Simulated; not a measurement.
# What PbF2 (model cell, started as rutile) distorts into, part 2 of 2

Aim: this structure of PbF2 (model cell, started as rutile) is to be tested for unstable modes, and one is followed downhill.

DFT PBEsol, scalar-relativistic, plane waves, PAW.

So far. Step 4 (The mode frozen in, largest atomic shift 0.32 Å): The run ends at a pressure of -0.64 GPa, with forces up to 0.13 eV/Å. Step 5 (Energy along the mode, all amplitudes (two of the runs …): The lowest of the steps tried is at 0.32 Å, 4.04 meV/atom below the parent; the bottom of the well need not coincide with a step.

The structure was built from a prototype and need not be the compound's stable phase.

### Step 6. Relaxation from the frozen mode

Starting from the lowest point found, all atoms and the cell are let go, so that strain and other modes of the same symmetry can join in.

Contents of input.yaml:

```yaml
crystal:
  lattice:
    - [5.5955789177, 0.0, 0.0]
    - [0.0, 5.5955789177, 0.0]
    - [0.0, 0.0, 7.7761009538]
  atoms:
    - { symbol: Pb, position: [-0.0079427055, 0.0079427055, 0.0] }
    - { symbol: Pb, position: [0.0079427055, -0.0079427055, 0.5] }
    - { symbol: Pb, position: [0.5079427055, 0.5079427055, 0.25] }
    - { symbol: Pb, position: [0.4920572945, 0.4920572945, 0.75] }
    - { symbol: F, position: [0.3308032295, 0.2846582925, 0.0337959966] }
    - { symbol: F, position: [0.2846582925, 0.3308032295, 0.4662040034] }
    - { symbol: F, position: [0.7153417075, 0.6691967705, -0.0337959966] }
    - { symbol: F, position: [0.6691967705, 0.7153417075, 0.5337959966] }
    - { symbol: F, position: [0.7846582925, 0.1691967705, 0.2837959966] }
    - { symbol: F, position: [0.8308032295, 0.2153417075, 0.7162040034] }
    - { symbol: F, position: [0.1691967705, 0.7846582925, 0.2162040034] }
    - { symbol: F, position: [0.2153417075, 0.8308032295, 0.7837959966] }
kpoints:
  mp_grid: { grid: [4, 4, 4] }
hamiltonian:
  xc: pbesol
scf:
  occupations: { method: fixed }
output:
  forces: true
  stress: true
  eigenvalues: true
relax:
  adjacent_minimum: "off"
  f_tol: 0.002
  max_steps: 120
  cell: { stress_tol: 0.03 }
```

Command:

```bash
$ dft run input.yaml --threads 8 --pin off --max-ram 14336MiB --backend cpu --events-out ev --progress --plain --runs-dir out
```

Numbers of over 12 decimals in the logs are rounded to 6 here.

Output:

```text
[...]
Crystal: 12 atoms, lattice volume = 243.474 Å³
Basis set: ecut = 420 eV, 4773 PW (Γ), exchange–correlation on 80×80×108 points (8 copies of the dense FFT grid, shifted against one another)
Bands: 68, of which v1, the nominal top of the filled ones, is band 56 counted from 1 (55 counted from 0)
Symmetry: 8 space group operations
[...]
k-points: 18 of 64
[...]
SCF iter   1: F=—  HF=-53428.167653 eV  |F-HF|=—  |Δ(HF+E_count)|=         —  Δρ=1.23e-2  dr2=2.46e-1  ethr=1.77e-3  ⟨swp⟩=5.0  Hψ=3951  notcnv=0  defer=165
[...]
SCF iter   7: F=-53428.110155 eV  HF=-53428.110155 eV  |F-HF|=2.37e-8  |Δ(HF+E_count)|=   7.85e-7  Δρ=2.76e-6  dr2=2.19e-8  ethr=8.93e-11  ⟨swp⟩=12.4  Hψ=7200  notcnv=0
SCF 1 converged in 7 iterations: F = -53428.110155 eV  dr2 = 2.19e-8
[...]
relax step   1: F+E_penalty+E_count = -53428.11015492 eV  Δ(F+E_penalty+E_count) = +0.000e0 eV  max|allowed force component| = 9.002e-2 eV/Å  Δτ_max = 0.0000 Å  P = -0.641 GPa  Ω = 243.474 Å³  (7 SCF iters, dr2 threshold 1.00e-7 eV, accepted)
Crystal: 12 atoms, lattice volume = 234.757 Å³
Basis set: ecut = 420 eV, 4559 PW (Γ), exchange–correlation on 80×80×108 points (8 copies of the dense FFT grid, shifted against one another)
[...]
iter 1 solved again at ethr=1.14e-4 eV; its pass at ethr=3.10e-3 eV (dr2=1.27e-1 eV) is discarded
[...]
SCF iter   7: F=-53428.195447 eV  HF=-53428.195447 eV  |F-HF|=1.04e-7  |Δ(HF+E_count)|=   3.05e-6  Δρ=4.10e-6  dr2=5.04e-8  ethr=1.07e-9  ⟨swp⟩=11.2  Hψ=6581  notcnv=0
SCF 2 converged in 7 iterations: F = -53428.195447 eV  dr2 = 5.04e-8
[...]
relax step   2: F+E_penalty+E_count = -53428.19544675 eV  Δ(F+E_penalty+E_count) = -8.529e-2 eV  max|allowed force component| = 9.040e-2 eV/Å  Δτ_max = 0.0669 Å  P = +0.299 GPa  Ω = 234.757 Å³  energy of the carried Pulay correction = +2.401e-2 eV  (7 SCF iters, dr2 threshold 1.20e-6 eV, accepted)
Crystal: 12 atoms, lattice volume = 223.318 Å³
Basis set: ecut = 420 eV, 4315 PW (Γ), exchange–correlation on 80×80×108 points (8 copies of the dense FFT grid, shifted against one another)
[...]
SCF iter   7: F=-53428.272347 eV  HF=-53428.272346 eV  |F-HF|=2.38e-7  |Δ(HF+E_count)|=   7.56e-6  Δρ=7.47e-6  dr2=1.56e-7  ethr=8.85e-10  ⟨swp⟩=12.2  Hψ=7355  notcnv=0
SCF 3 converged in 7 iterations: F = -53428.272347 eV  dr2 = 1.56e-7
[...]
relax step   3: F+E_penalty+E_count = -53428.27234661 eV  Δ(F+E_penalty+E_count) = -7.690e-2 eV  max|allowed force component| = 1.244e-1 eV/Å  Δτ_max = 0.1951 Å  P = -1.033 GPa  Ω = 223.318 Å³  energy of the carried Pulay correction = +5.688e-2 eV  (7 SCF iters, dr2 threshold 9.91e-7 eV, accepted)
[... from here on, the SCF cycles and remarks between the steps are left out ...]
relax step   4: F+E_penalty+E_count = -53428.28709092 eV  Δ(F+E_penalty+E_count) = -1.474e-2 eV  max|allowed force component| = 4.730e-2 eV/Å  Δτ_max = 0.0393 Å  P = +0.100 GPa  Ω = 222.241 Å³  energy of the carried Pulay correction = +6.006e-2 eV  (6 SCF iters, dr2 threshold 1.20e-6 eV, accepted)
relax step   5: F+E_penalty+E_count = -53428.29591865 eV  Δ(F+E_penalty+E_count) = -8.828e-3 eV  max|allowed force component| = 2.517e-2 eV/Å  Δτ_max = 0.0363 Å  P = -0.077 GPa  Ω = 221.561 Å³  energy of the carried Pulay correction = +6.207e-2 eV  (7 SCF iters, dr2 threshold 1.40e-7 eV, accepted)
relax step   6: F+E_penalty+E_count = -53428.30008247 eV  Δ(F+E_penalty+E_count) = -4.164e-3 eV  max|allowed force component| = 3.448e-3 eV/Å  Δτ_max = 0.0220 Å  P = +0.031 GPa  Ω = 220.942 Å³  energy of the carried Pulay correction = +6.391e-2 eV  (6 SCF iters, dr2 threshold 7.42e-8 eV, accepted)
relax step   7: F+E_penalty+E_count = -53428.30112351 eV  Δ(F+E_penalty+E_count) = -1.041e-3 eV  max|allowed force component| = 1.960e-3 eV/Å  Δτ_max = 0.0057 Å  P = -0.009 GPa  Ω = 220.615 Å³  energy of the carried Pulay correction = +6.488e-2 eV  (6 SCF iters, dr2 threshold 7.49e-9 eV, accepted)
relax step   8: F+E_penalty+E_count = -53428.27682498 eV  Δ(F+E_penalty+E_count) = +2.430e-2 eV  max|allowed force component| = 1.869e-3 eV/Å  Δτ_max = 0.0000 Å  P = -0.281 GPa  Ω = 220.615 Å³  stress off target by 3.92e-1 GPa  SCF on the basis re-selected at this cell (its energy is not comparable with the rows above)  (7 SCF iters)
relax step   9: F+E_penalty+E_count = -53428.29973618 eV  Δ(F+E_penalty+E_count) = -2.291e-2 eV  max|allowed force component| = 7.525e-3 eV/Å  Δτ_max = 0.0474 Å  P = +0.237 GPa  Ω = 214.042 Å³  energy of the carried Pulay correction = +1.932e-2 eV  (7 SCF iters, dr2 threshold 3.84e-7 eV, accepted)
relax step  10: F+E_penalty+E_count = -53428.29416523 eV  Δ(F+E_penalty+E_count) = +5.571e-3 eV  max|allowed force component| = 2.457e-3 eV/Å  Δτ_max = 0.0205 Å  P = -0.005 GPa  Ω = 216.769 Å³  energy of the carried Pulay correction = +1.149e-2 eV  (6 SCF iters, dr2 threshold 1.54e-7 eV, accepted)
relax step  11: F+E_penalty+E_count = -53428.29455772 eV  Δ(F+E_penalty+E_count) = -3.925e-4 eV  max|allowed force component| = 2.088e-4 eV/Å  Δτ_max = 0.0016 Å  P = -0.002 GPa  Ω = 216.640 Å³  energy of the carried Pulay correction = +1.186e-2 eV  (6 SCF iters, dr2 threshold 3.77e-10 eV, accepted)
relax step  12: F+E_penalty+E_count = -53428.28473161 eV  Δ(F+E_penalty+E_count) = +9.826e-3 eV  max|allowed force component| = 2.668e-4 eV/Å  Δτ_max = 0.0000 Å  P = -0.073 GPa  Ω = 216.640 Å³  stress off target by 1.07e-1 GPa  SCF on the basis re-selected at this cell (its energy is not comparable with the rows above)  (6 SCF iters)
relax step  13: F+E_penalty+E_count = -53428.28845724 eV  Δ(F+E_penalty+E_count) = -3.726e-3 eV  max|allowed force component| = 3.471e-3 eV/Å  Δτ_max = 0.0085 Å  P = +0.019 GPa  Ω = 215.544 Å³  energy of the carried Pulay correction = +3.324e-3 eV  (6 SCF iters, dr2 threshold 2.88e-8 eV, accepted)
relax step  14: F+E_penalty+E_count = -53428.28832741 eV  Δ(F+E_penalty+E_count) = +1.298e-4 eV  max|allowed force component| = 1.226e-3 eV/Å  Δτ_max = 0.0018 Å  P = -0.007 GPa  Ω = 215.599 Å³  energy of the carried Pulay correction = +3.164e-3 eV  (6 SCF iters, dr2 threshold 2.35e-9 eV, accepted)
[...]
SCF iter   5: F=-53428.285431 eV  HF=-53428.285431 eV  |F-HF|=3.64e-11  |Δ(HF+E_count)|=  1.24e-10  Δρ=1.12e-7  dr2=2.97e-11  ethr=1.00e-12  ⟨swp⟩=12.2  Hψ=6997  notcnv=0
SCF 15 converged in 5 iterations: F = -53428.285431 eV  dr2 = 2.97e-11
relax step  15: F+E_penalty+E_count = -53428.28543121 eV  Δ(F+E_penalty+E_count) = +2.896e-3 eV  max|allowed force component| = 1.235e-3 eV/Å  Δτ_max = 0.0000 Å  P = -0.019 GPa  Ω = 215.599 Å³  stress off target by 2.80e-2 GPa  SCF on the basis re-selected at this cell (its energy is not comparable with the rows above)  (5 SCF iters)
[...]
SCF converged after 5 iterations
Free energy (F): -53428.285431 eV
[...]
Internal energy: -53428.285431 eV  (E = F + TS)
E sigma→0 (E₀):  -53428.285431 eV
Fermi energy:    4.336080 eV
[...]
--- Forces (eV/Å), atoms counted from 1 ---
  atom   1  Pb     0.00123518    -0.00123518     0.00000000
  atom   2  Pb    -0.00123518     0.00123518     0.00000000
  atom   3  Pb    -0.00123518    -0.00123518    -0.00000000
  atom   4  Pb     0.00123518     0.00123518    -0.00000000
  atom   5  F      0.00027159     0.00037839     0.00031331
  atom   6  F      0.00037839     0.00027159    -0.00031331
  atom   7  F     -0.00037839    -0.00027159    -0.00031331
  atom   8  F     -0.00027159    -0.00037839     0.00031331
  atom   9  F      0.00037839    -0.00027159     0.00031331
  atom  10  F      0.00027159    -0.00037839    -0.00031331
  atom  11  F     -0.00027159     0.00037839    -0.00031331
  atom  12  F     -0.00037839     0.00027159     0.00031331
  max |Σ_I F_I| component: 8.62e-18 eV/Å
--- Stress (GPa, compression-positive) ---
       -0.028043       0.000000      -0.000000
        0.000000      -0.028043       0.000000
       -0.000000       0.000000      -0.002346
  P = ⅓ Tr σ = -0.0195 GPa (-0.195 kbar)
--- Band table (eV; the first three rows and the last of 18) ---
  k-point 0: bands = [... 52 lower, 2.9094, 4.0424, 4.0424, 4.2527, 9.5404, 9.5404, 10.2925, 10.2925, ... 8 higher]
  k-point 1: bands = [... 52 lower, 2.8705, 3.7693, 4.2066, 4.2747, 9.5188, 9.8498, 10.1842, 10.4343, ... 8 higher]
  k-point 2: bands = [... 52 lower, 3.3118, 3.3118, 4.2842, 4.2842, 9.8167, 9.8167, 10.3527, 10.3527, ... 8 higher]
  k-point 17: bands = [... 52 lower, 4.0731, 4.0731, 4.0731, 4.0731, 9.1603, 9.1603, 9.1603, 9.1603, ... 8 higher]
--- Relaxed structure (12 steps of the walk, 12 accepted, 3 SCFs on fresh bases) ---
  F+E_penalty+E_count = -53428.28543121 eV   max|allowed force component| = 1.235e-3 eV/Å   (the final SCF, on the basis selected at the relaxed cell)
  cell:  # Å, volume = 215.5988 Å³
    - [5.182279, 0, 0.0]
    - [0, 5.182279, 0]
    - [0.0, 0, 8.027953]
  atoms:
    - { symbol: Pb, position: [-0.036345, 0.036345, 0] }
    - { symbol: Pb, position: [0.036345, -0.036345, 0.500000] }
    - { symbol: Pb, position: [0.536345, 0.536345, 0.250000] }
    - { symbol: Pb, position: [0.463655, 0.463655, 0.750000] }
    - { symbol: F, position: [0.361381, 0.264731, 0.048705] }
    - { symbol: F, position: [0.264731, 0.361381, 0.451295] }
    - { symbol: F, position: [0.735269, 0.638619, -0.048705] }
    - { symbol: F, position: [0.638619, 0.735269, 0.548705] }
    - { symbol: F, position: [0.764731, 0.138619, 0.298705] }
    - { symbol: F, position: [0.861381, 0.235269, 0.701295] }
    - { symbol: F, position: [0.138619, 0.764731, 0.201295] }
    - { symbol: F, position: [0.235269, 0.861381, 0.798705] }
```

The job ended after 45 s (8 threads of Arm Neoverse V2, shared host; peak memory 1.1 GiB).

Step by step:

| step | energy less that of the first step (eV) | largest force component (eV/Å) | pressure (GPa) | volume (Å³) |
| --- | --- | --- | --- | --- |
| 1 | 0.0000 | 0.0900 | -0.64 | 243.47 |
| 2 | -0.0853 | 0.0904 | 0.30 | 234.76 |
| 3 | -0.1622 | 0.1244 | -1.03 | 223.32 |
| 4 | -0.1769 | 0.0473 | 0.10 | 222.24 |
| 5 | -0.1858 | 0.0252 | -0.08 | 221.56 |
| 6 | -0.1899 | 0.0034 | 0.03 | 220.94 |
| 7 | -0.1910 | 0.0020 | -0.01 | 220.62 |
| 8* | -0.1667 | 0.0019 | -0.28 | 220.62 |
| 9 | -0.1896 | 0.0075 | 0.24 | 214.04 |
| 10 | -0.1840 | 0.0025 | -0.01 | 216.77 |
| 11 | -0.1844 | 0.0002 | 0.00 | 216.64 |
| 12* | -0.1746 | 0.0003 | -0.07 | 216.64 |
| 13 | -0.1783 | 0.0035 | 0.02 | 215.54 |
| 14 | -0.1782 | 0.0012 | -0.01 | 215.60 |
| 15* | -0.1753 | 0.0012 | -0.02 | 215.60 |

Relaxation steps marked * repeat the geometry before them on a plane-wave basis chosen anew for their cell, so energy and pressure can jump there.

Forces are held to the 8 operations that the run works with; a distortion that breaks them can't arise in this run.

| conventional cell, symmetrised | before | after | change |
| --- | --- | --- | --- |
| a (Å) | 5.596 | 5.182 | -7.4 % |
| b (Å) | 5.596 | 5.182 | -7.4 % |
| c (Å) | 7.776 | 8.028 | +3.2 % |
| volume (Å³/atom) | 20.29 | 17.97 | -11.4 % |

The atoms that moved most (Å, as changes of fractional coordinates times the final cell):

| atom | dx | dy | dz | length |
| --- | --- | --- | --- | --- |
| F9 | -0.103 | -0.158 | 0.120 | 0.224 |
| F5 | 0.158 | -0.103 | 0.120 | 0.224 |
| F11 | -0.158 | -0.103 | -0.120 | 0.224 |
| F10 | 0.158 | 0.103 | -0.120 | 0.224 |
| F6 | -0.103 | 0.158 | -0.120 | 0.224 |
| F8 | -0.158 | 0.103 | 0.120 | 0.224 |
| F7 | 0.103 | -0.158 | -0.120 | 0.224 |
| F12 | 0.103 | 0.158 | 0.120 | 0.224 |

Final coordinates:

```cif
data_structure
_symmetry_space_group_name_H-M 'P 1'
_symmetry_Int_Tables_number 1
_cell_length_a 5.1823
_cell_length_b 5.1823
_cell_length_c 8.0280
_cell_angle_alpha 90.000
_cell_angle_beta 90.000
_cell_angle_gamma 90.000
_cell_volume 215.60
loop_
_atom_site_label
_atom_site_type_symbol
_atom_site_fract_x
_atom_site_fract_y
_atom_site_fract_z
_atom_site_occupancy
Pb1 Pb 0.96366 0.03634 0.00000 1
Pb2 Pb 0.03634 0.96366 0.50000 1
Pb3 Pb 0.53634 0.53634 0.25000 1
Pb4 Pb 0.46366 0.46366 0.75000 1
F5 F 0.36138 0.26473 0.04870 1
F6 F 0.26473 0.36138 0.45130 1
F7 F 0.73527 0.63862 0.95130 1
F8 F 0.63862 0.73527 0.54870 1
F9 F 0.76473 0.13862 0.29870 1
F10 F 0.86138 0.23527 0.70130 1
F11 F 0.13862 0.76473 0.20130 1
F12 F 0.23527 0.86138 0.79870 1
```

Numbers from this step:

```
pressure          : -0.01948 GPa
gap on the k-mesh : 4.141 eV
volume per atom   : 17.97 Å³
```

The distorted start has space group P4_32_12; the relaxation ends in P4_32_12.

### Step 7. The phases reached

The phases reached along the modes that were followed are set side by side.

Energies are those of the first relaxation, on the mesh of the frozen mode; space group, volume and gap are those of the last relaxation. Phases, by row:

| mode frozen in | space group | energy from parent (meV/atom) | volume (Å³/atom) | gap on mesh (eV) | lowest zone-centre optical mode (cm⁻¹) | largest shift (Å) |
| --- | --- | --- | --- | --- | --- | --- |
| parent | P4_2/mnm | 0 | 20.29 | 3.629 | – | – |
| q = (0, 0, -0.5), 60i cm⁻¹ | Cmcm | -5.13 | 19.54 | 3.716 | – | 0.324 |
| q = (0, 0, -0.5), 60i cm⁻¹ | P4_12_12 | -18.65 | 17.97 | 4.141 | – | 0.529 |
| q = (0, 0, -0.5), 60i cm⁻¹ | P4_32_12 | -18.65 | 17.97 | 4.141 | – | 0.529 |

### Step 8. What came out

```json
{
  "unstable mode of the parent": "q = (0, 0, -0.5), 60i cm⁻¹",
  "depth at the lowest point sampled": "4.04 meV/atom",
  "largest atomic shift at that point": "0.32 Å",
  "space group reached (within 0.01 Å)": "P4_32_12",
  "energy gained over the parent (first relaxation, on the mesh of the frozen mode)": "18.7 meV/atom",
  "volume per atom, phase reached": "18.0 Å³",
  "gap on the k-mesh, phase reached": "4.14 eV"
}
```

**Reading.** Along this mode the structure falls into P4_32_12, 18.7 meV/atom below the parent. At the parent's cell the well is 4.045 meV/atom deep on the steps tried, with its lowest point at a shift of 0.32 Å. Relaxing atoms and cell changes the gain by +14.61 meV/atom against the lowest step (energies at zero smearing). Most of the total comes from this relaxation. The modes of the phase reached were not computed on this path. Of the 3 patterns followed to their end from this parent, this one reaches the lowest energy. Each path keeps the symmetry of its pattern, so a lower phase may lie along a pattern not tried. The q mesh is too sparse to interpolate, so only the solved wavevectors are given. The program warns that the interpolation holds no quadrupole term, so branches close to Γ can be off in this crystal. The volume moved by more than a tenth on the k mesh of the start, so the energy gain is rough. Spin-orbit coupling is left out, which can matter for the heavy elements here. The starting cell was built on a prototype and not taken from a measurement, so the phase need not exist.

[Logs are printed without paths, hosts, clocks, repeated set-up lines and the standing remarks that a program may print on its own settings, such as how far it seeks lower states.]

[Hosts, paths, dates, database ids (printed as entryN), source tags and the programs' standing remarks are cut or masked in the printed files.]
